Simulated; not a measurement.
# What YI3 (model cell, started as ReO3 type) distorts into, part 2 of 2

Which phase does YI3 (model cell, started as ReO3 type) fall into along its unstable mode, and how much energy does it gain?

DFT LDA, scalar-relativistic, plane waves, PAW; PAW set soft_1.

So far, highest frequency on the path or at a solved wavevector (cm⁻¹): step 2 (the dispersion) 211. Also lowest frequency on the path (cm⁻¹): step 2 -23.5.

The structure was built from a prototype and need not be the compound's stable phase.

### Step 6. Relaxation from the frozen mode

Starting from the lowest point found, all atoms and the cell are let go, so that strain and other modes of the same symmetry can join in.

File input.yaml:

```yaml
crystal:
  lattice:
    - [5.8781450796, 5.8781450796, 0.0]
    - [5.8781450796, 0.0, 5.8781450796]
    - [5.8781450796, 0.0, -5.8781450796]
  atoms:
    - { symbol: "Y", position: [0.0, 0.0, 0.0] }
    - { symbol: "Y", position: [0.0, 0.5, 0.5] }
    - { symbol: I, position: [0.0, 0.2139117389, 0.2860882611] }
    - { symbol: I, position: [0.0, 0.7860882611, 0.7139117389] }
    - { symbol: I, position: [0.5, 0.2139117389, 0.2860882611] }
    - { symbol: I, position: [0.5, 0.7860882611, 0.7139117389] }
    - { symbol: I, position: [-0.0721765222, 0.3221765222, 0.8221765222] }
    - { symbol: I, position: [0.0721765222, 0.6778234778, 0.1778234778] }
kpoints:
  mp_grid: { grid: [6, 6, 6] }
hamiltonian:
  xc: lda
  pseudopotentials: { kind: paw, paw: { folder: soft_1 }, xc_functional: pbe }
scf:
  occupations: { method: fixed }
output:
  forces: true
  stress: true
  eigenvalues: true
relax:
  adjacent_minimum: "off"
  f_tol: 0.002
  max_steps: 120
  cell: { stress_tol: 0.03 }
```

Run with:

```console
> dft run input.yaml --threads 4 --pin off --max-ram 10240MiB --backend cpu --events-out ev --progress --plain --runs-dir out
```

Numbers of over 12 decimals in the logs are rounded to 6 here.

What it wrote:

```text
[...]
Crystal: 8 atoms, lattice volume = 406.210 Å³
Basis set: ecut = 420 eV, 7823 PW (Γ)
Bands: 75, of which v1, the nominal top of the filled ones, is band 62 counted from 1 (61 counted from 0)
Symmetry: 8 space group operations
[...]
k-points: 46 of 216
[...]
SCF iter   1: F=—  HF=-51640.180322 eV  |F-HF|=—  |Δ(HF+E_count)|=         —  Δρ=3.58e-2  dr2=1.68e1  ethr=3.10e-3  ⟨swp⟩=5.0  Hψ=10882  notcnv=0  defer=406
[...]
SCF iter   9: F=-51636.718966 eV  HF=-51636.718966 eV  |F-HF|=1.44e-7  |Δ(HF+E_count)|=   1.55e-6  Δρ=2.82e-6  dr2=8.23e-8  ethr=8.06e-11  ⟨swp⟩=17.6  Hψ=19745  notcnv=0
SCF 1 converged in 9 iterations: F = -51636.718966 eV  dr2 = 8.23e-8
[...]
relax step   1: F+E_penalty+E_count = -51636.71896649 eV  Δ(F+E_penalty+E_count) = +0.000e0 eV  max|allowed force component| = 5.319e-2 eV/Å  Δτ_max = 0.0000 Å  P = -1.007 GPa  Ω = 406.210 Å³  (9 SCF iters, dr2 threshold 1.00e-7 eV, accepted)
Crystal: 8 atoms, lattice volume = 384.314 Å³
Basis set: ecut = 420 eV, 7543 PW (Γ)
[...]
iter 1 solved again at ethr=9.41e-5 eV; its pass at ethr=3.10e-3 eV (dr2=1.17e-1 eV) is discarded
[...]
SCF iter   6: F=-51636.859824 eV  HF=-51636.859822 eV  |F-HF|=1.67e-6  |Δ(HF+E_count)|=   1.01e-5  Δρ=8.95e-6  dr2=7.77e-7  ethr=6.45e-10  ⟨swp⟩=15.4  Hψ=22223  notcnv=0
SCF 2 converged in 6 iterations: F = -51636.859824 eV  dr2 = 7.77e-7
[...]
relax step   2: F+E_penalty+E_count = -51636.85982380 eV  Δ(F+E_penalty+E_count) = -1.409e-1 eV  max|allowed force component| = 1.150e-1 eV/Å  Δτ_max = 0.1180 Å  P = -0.083 GPa  Ω = 384.314 Å³  energy of the carried Pulay correction = +2.241e-3 eV  (6 SCF iters, dr2 threshold 8.00e-7 eV, accepted)
Crystal: 8 atoms, lattice volume = 373.070 Å³
Basis set: ecut = 420 eV, 7335 PW (Γ)
[...]
SCF iter   6: F=-51636.998961 eV  HF=-51636.998961 eV  |F-HF|=4.89e-7  |Δ(HF+E_count)|=   2.68e-6  Δρ=8.02e-6  dr2=5.09e-7  ethr=6.45e-10  ⟨swp⟩=14.9  Hψ=22342  notcnv=0
SCF 3 converged in 6 iterations: F = -51636.998961 eV  dr2 = 5.09e-7
relax step   3: F+E_penalty+E_count = -51636.99896138 eV  Δ(F+E_penalty+E_count) = -1.391e-1 eV  max|allowed force component| = 1.093e-1 eV/Å  Δτ_max = 0.1952 Å  P = -0.230 GPa  Ω = 373.070 Å³  energy of the carried Pulay correction = +3.477e-3 eV  (6 SCF iters, dr2 threshold 8.00e-7 eV, accepted)
[...]
relax step   4: F+E_penalty+E_count = -51637.12219063 eV  Δ(F+E_penalty+E_count) = -1.232e-1 eV  max|allowed force component| = 7.911e-2 eV/Å  Δτ_max = 0.1953 Å  P = -0.252 GPa  Ω = 358.510 Å³  energy of the carried Pulay correction = +5.172e-3 eV  (7 SCF iters, dr2 threshold 7.47e-7 eV, accepted)
[...]
relax step   5: F+E_penalty+E_count = -51637.16380924 eV  Δ(F+E_penalty+E_count) = -4.162e-2 eV  max|allowed force component| = 2.754e-2 eV/Å  Δτ_max = 0.1957 Å  P = -0.123 GPa  Ω = 346.628 Å³  energy of the carried Pulay correction = +6.643e-3 eV  (6 SCF iters, dr2 threshold 6.93e-7 eV, accepted)
[...]
relax step   6: F+E_penalty+E_count = -51637.17601757 eV  Δ(F+E_penalty+E_count) = -1.221e-2 eV  max|allowed force component| = 2.666e-2 eV/Å  Δτ_max = 0.0225 Å  P = +0.076 GPa  Ω = 343.223 Å³  energy of the carried Pulay correction = +7.080e-3 eV  (5 SCF iters, dr2 threshold 6.27e-7 eV, accepted)
[...]
relax step   7: F+E_penalty+E_count = -51637.17835323 eV  Δ(F+E_penalty+E_count) = -2.336e-3 eV  max|allowed force component| = 5.478e-3 eV/Å  Δτ_max = 0.0214 Å  P = -0.028 GPa  Ω = 343.954 Å³  energy of the carried Pulay correction = +6.985e-3 eV  (6 SCF iters, dr2 threshold 5.69e-8 eV, accepted)
[...]
relax step   8: F+E_penalty+E_count = -51637.17854800 eV  Δ(F+E_penalty+E_count) = -1.948e-4 eV  max|allowed force component| = 3.982e-4 eV/Å  Δτ_max = 0.0049 Å  P = -0.002 GPa  Ω = 343.358 Å³  energy of the carried Pulay correction = +7.063e-3 eV  (6 SCF iters, dr2 threshold 4.70e-9 eV, accepted)
[...]
SCF iter   6: F=-51637.172535 eV  HF=-51637.172535 eV  |F-HF|=0.00e0  |Δ(HF+E_count)|=  7.28e-12  Δρ=2.11e-8  dr2=1.80e-12  ethr=1.00e-12  ⟨swp⟩=18.4  Hψ=22134  notcnv=0
SCF 9 converged in 6 iterations: F = -51637.172535 eV  dr2 = 1.80e-12
relax step   9: F+E_penalty+E_count = -51637.17253513 eV  Δ(F+E_penalty+E_count) = +6.013e-3 eV  max|allowed force component| = 4.110e-4 eV/Å  Δτ_max = 0.0000 Å  P = -0.009 GPa  Ω = 343.358 Å³  stress off target by 1.13e-2 GPa  SCF on the basis re-selected at this cell (its energy is not comparable with the rows above)  (6 SCF iters)
basis re-selected at this cell: Δ(F+E_penalty+E_count) = +6.013e-3 eV, ΔP = -0.007 GPa vs the last step (what re-selecting the basis moved, of the pressure what is left beyond the Pulay correction that the steps carried, after the strain that the cell walked since its last selection, with what the two solves' SCF thresholds leave and, on support functions, any second-order correction that the steps lacked; it is no measure of the basis error at this ecutwfc). The dense FFT grid was sized anew with the basis: this SCF ran on 60×54×54 points, the steps before it on 60×60×60, so part of this shift can come from that change (see relax.cell in the input reference). [rest of the remark cut]
SCF converged after 6 iterations
Free energy (F): -51637.172535 eV
[...]
Internal energy: -51637.172535 eV  (E = F + TS)
E sigma→0 (E₀):  -51637.172535 eV
Fermi energy:    4.313376 eV
[...]
--- Forces (eV/Å), atoms counted from 1 ---
  atom   1  Y      0.00000000     0.00000000    -0.00000000
  atom   2  Y      0.00000000     0.00000000     0.00000000
  atom   3  I      0.00000000    -0.00000000    -0.00013425
  atom   4  I      0.00000000     0.00000000     0.00013425
  atom   5  I      0.00000000     0.00000000    -0.00013425
  atom   6  I      0.00000000    -0.00000000     0.00013425
  atom   7  I      0.00041101    -0.00041101    -0.00000000
  atom   8  I     -0.00041101     0.00041101     0.00000000
  max |Σ_I F_I| component: 1.73e-18 eV/Å
--- Stress (GPa, compression-positive) ---
       -0.008845       0.002425      -0.000000
        0.002425      -0.008845       0.000000
       -0.000000       0.000000      -0.010006
  P = ⅓ Tr σ = -0.0092 GPa (-0.092 kbar)
--- Band table (eV; the first three rows and the last of 46) ---
  k-point 0: bands = [... 58 lower, 3.8402, 4.0935, 4.2156, 4.2875, 6.4292, 6.6908, 6.8650, 7.1630, ... 9 higher]
  k-point 1: bands = [... 58 lower, 3.8251, 4.0013, 4.1069, 4.2702, 6.5433, 6.8152, 6.9465, 7.2986, ... 9 higher]
  k-point 2: bands = [... 58 lower, 3.7791, 3.8988, 3.9759, 4.2066, 6.8346, 7.0620, 7.1536, 7.5242, ... 9 higher]
  k-point 45: bands = [... 58 lower, 3.4297, 3.6399, 3.7804, 3.9668, 6.8224, 7.0383, 7.2670, 7.3580, ... 9 higher]
--- Relaxed structure (8 steps of the walk, 8 accepted, 1 SCFs on fresh bases) ---
  F+E_penalty+E_count = -51637.17253513 eV   max|allowed force component| = 4.110e-4 eV/Å   (the final SCF, on the basis selected at the relaxed cell)
  cell:  # Å, volume = 343.3576 Å³
    - [5.867692, 5.867692, 0.0]
    - [5.610316, 0.257377, 5.465841]
    - [5.610316, 0.257377, -5.465841]
  atoms:
    - { symbol: Y, position: [-5.90228193583426e-19, 1.4870983783644774e-19, -1.4640425895526556e-19] }
    - { symbol: Y, position: [0.0, 0.5, 0.5] }
    - { symbol: I, position: [0.0, 0.170638, 0.329362] }
    - { symbol: I, position: [0.0, 0.829362, 0.670638] }
    - { symbol: I, position: [0.5, 0.170638, 0.329362] }
    - { symbol: I, position: [0.5, 0.829362, 0.670638] }
    - { symbol: I, position: [-0.160127, 0.410127, 0.910127] }
    - { symbol: I, position: [0.160127, 0.589873, 0.089873] }
```

Elapsed: 3.3 min, on 4 threads of Arm Neoverse V2, shared host; peak memory 1.5 GiB.

The steps of the relaxation:

```tsv
step	energy less that of the first step (eV)	largest force component (eV/Å)	pressure (GPa)	volume (Å³)
1	0.0000	0.0532	-1.01	406.21
2	-0.1409	0.1150	-0.08	384.31
3	-0.2800	0.1093	-0.23	373.07
4	-0.4032	0.0791	-0.25	358.51
5	-0.4448	0.0275	-0.12	346.63
6	-0.4571	0.0267	0.08	343.22
7	-0.4594	0.0055	-0.03	343.95
8	-0.4596	0.0004	0.00	343.36
9*	-0.4536	0.0004	-0.01	343.36
```

Relaxation steps marked * repeat the geometry before them on a plane-wave basis chosen anew for their cell, so energy and pressure can jump there.

The run keeps the 8 symmetry operations that it works with, so distortions that break them were not tested.

```tsv
conventional cell, symmetrised	before	after	change
a (Å)	8.313	8.298	-0.2 %
b (Å)	11.756	10.932	-7.0 %
c (Å)	8.313	7.570	-8.9 %
volume (Å³/atom)	50.78	42.92	-15.5 %
```

The atoms that moved most (Å, as changes of fractional coordinates times the final cell):

```tsv
atom	dx	dy	dz	length
I8	-0.471	0.471	0.000	0.666
I7	0.471	-0.471	0.000	0.666
I5	0.000	0.000	-0.473	0.473
I6	0.000	0.000	0.473	0.473
I3	0.000	0.000	-0.473	0.473
I4	0.000	0.000	0.473	0.473
```

Final coordinates:

```cif
data_structure
_symmetry_space_group_name_H-M 'P 1'
_symmetry_Int_Tables_number 1
_cell_length_a 8.2982
_cell_length_b 7.8369
_cell_length_c 7.8369
_cell_angle_alpha 88.445
_cell_angle_beta 58.033
_cell_angle_gamma 58.033
_cell_volume 343.36
loop_
_atom_site_label
_atom_site_type_symbol
_atom_site_fract_x
_atom_site_fract_y
_atom_site_fract_z
_atom_site_occupancy
Y1 Y 0.00000 0.00000 0.00000 1
Y2 Y 0.00000 0.50000 0.50000 1
I3 I 0.00000 0.17064 0.32936 1
I4 I 0.00000 0.82936 0.67064 1
I5 I 0.50000 0.17064 0.32936 1
I6 I 0.50000 0.82936 0.67064 1
I7 I 0.83987 0.41013 0.91013 1
I8 I 0.16013 0.58987 0.08987 1
```

This step gave:

| Property | Result |
| --- | --- |
| pressure | -0.009232 GPa |
| gap on the k-mesh | 2.116 eV |
| volume per atom | 42.92 Å³ |

The distorted start has space group Imma; the relaxation ends in Imma.

### Step 7. The new phase in its own primitive cell

The relaxed structure is symmetrised, reduced to its primitive cell and relaxed tightly, as its phonons need.

input.yaml, the sections that differ from step 6:

```yaml
crystal:
  lattice:
    - [-4.1490850712, 5.4658412244, 3.7850993236]
    - [4.1490850712, -5.4658412244, 3.7850993236]
    - [4.1490850712, 5.4658412244, -3.7850993236]
  atoms:
    - { symbol: "Y", position: [0.0, 0.0, 0.0] }
    - { symbol: "Y", position: [0.5, 0.0, 0.5] }
    - { symbol: I, position: [0.3293620981, 0.0, 0.8293620981] }
    - { symbol: I, position: [0.6706379019, 0.0, 0.1706379019] }
    - { symbol: I, position: [0.3293620981, 0.5, 0.3293620981] }
    - { symbol: I, position: [0.6706379019, 0.5, 0.6706379019] }
    - { symbol: I, position: [0.9101268466, 0.1601268466, 0.75] }
    - { symbol: I, position: [0.0898731534, 0.8398731534, 0.25] }
relax:
  adjacent_minimum: "off"
  f_tol: 0.001
  max_steps: 60
  cell: { stress_tol: 0.01 }
# kpoints, hamiltonian, scf, output: as in step 6
```

What it wrote:

```text
[...]
Crystal: 8 atoms, lattice volume = 343.358 Å³
Basis set: ecut = 420 eV, 6707 PW (Γ)
Bands: 75, of which v1, the nominal top of the filled ones, is band 62 counted from 1 (61 counted from 0)
Symmetry: 8 space group operations
[...]
k-points: 46 of 216
[...]
- [4.148927, 5.464673, -3.784079]
  atoms:
    - { symbol: Y, position: [0, 0, 0] }
    - { symbol: Y, position: [0.5, 0, 0.5] }
    - { symbol: I, position: [0.329402, 2.7755575615628914e-17, 0.829402] }
    - { symbol: I, position: [0.670598, 0.0, 0.170598] }
    - { symbol: I, position: [0.329402, 0.5, 0.329402] }
    - { symbol: I, position: [0.670598, 0.5, 0.670598] }
    - { symbol: I, position: [0.910312, 0.160312, 0.750000] }
    - { symbol: I, position: [0.089688, 0.839688, 0.25] }
[key lines of the parts left out:]
SCF converged after 7 iterations
Free energy (F): -51637.172548 eV
Fermi energy:    4.319308 eV
P = ⅓ Tr σ = 0.0003 GPa (0.003 kbar)
```

Elapsed: 62 s, on 4 threads; peak memory 1.3 GiB.

Little changed from the start: no atom moved by 0.005 Å and no cell edge by 0.1 %.

Numbers from this step:

```
pressure           : 2.97e-4 GPa
gap on the k-mesh  : 2.115 eV
volume per atom    : 42.90 Å³
direct gap on mesh : 2.140 eV
```

The largest force component left is 0.55 meV/Å and the pressure is 0.000 GPa, within the tolerances set. The cell now holds 42.90 Å³/atom.

### Step 8. The phases reached

The phases reached along the modes that were followed are set side by side.

Energies are those of the first relaxation, on the mesh of the frozen mode; space group, volume and gap are those of the last relaxation. Phases, by row:

```tsv
mode frozen in	space group	energy from parent (meV/atom)	volume (Å³/atom)	gap on mesh (eV)	lowest zone-centre optical mode (cm⁻¹)	largest shift (Å)
parent	Pm-3m	0	50.78	1.926	–	–
q = (0, -0.5, -0.5), 24i cm⁻¹	P4/mbm	-42.32	46.46	1.981	–	0.906
q = (-0.5, -0.5, -0.5), 23i cm⁻¹	I4/mcm	-42.2	46.46	2.14	–	0.906
q = (-0.5, -0.5, -0.5), 23i cm⁻¹	R-3c	-124	37.99	2.177	–	1.284
q = (-0.5, -0.5, -0.5), 23i cm⁻¹	Imma	-71.5	42.9	2.115	–	1.212
```

### Step 9. What came out

```yaml
unstable_mode_of_the_parent: q = (-0.5, -0.5, -0.5), 23i cm⁻¹
depth_at_the_lowest_point_sampled: 14.8 meV/atom
largest_atomic_shift_at_that_point: 0.6 Å
space_group_reached_within_0p01_a: Imma
energy_gained_over_the_parent_first_relaxation_on_the_mesh_of_the_frozen_mode: 71.5 meV/atom
volume_per_atom_phase_reached: 42.9 Å³
gap_on_the_k_mesh_phase_reached: 2.12 eV
```

**Reading.** Along this mode the structure falls into Imma, 71.5 meV/atom below the parent. At the parent's cell the well is 14.81 meV/atom deep on the steps tried, with its lowest point at a shift of 0.6 Å. That is the last step tried, so the steps alone don't bracket the bottom of the well. Relaxing atoms and cell changes the gain by +56.70 meV/atom against the lowest step (energies at zero smearing). Most of the total comes from this relaxation. The modes of the phase reached were not computed on this path. Of the 4 patterns followed to their end from this parent, this one ends 52.5 meV/atom above the lowest, R-3c. Each path keeps the symmetry of its pattern, so a lower phase may lie along a pattern not tried. Spin-orbit coupling is left out, which can matter for the heavy elements here. The PAW files were made for PBE and serve the other functionals too. The starting cell was built on a prototype and not taken from a measurement, so the phase need not exist.

[Logs are printed without paths, hosts, clocks, repeated set-up lines and the standing remarks that a program may print on its own settings, such as how far it seeks lower states.]

[Hosts, paths, dates, database ids (printed as entryN), source tags and the programs' standing remarks are cut or masked in the printed files.]
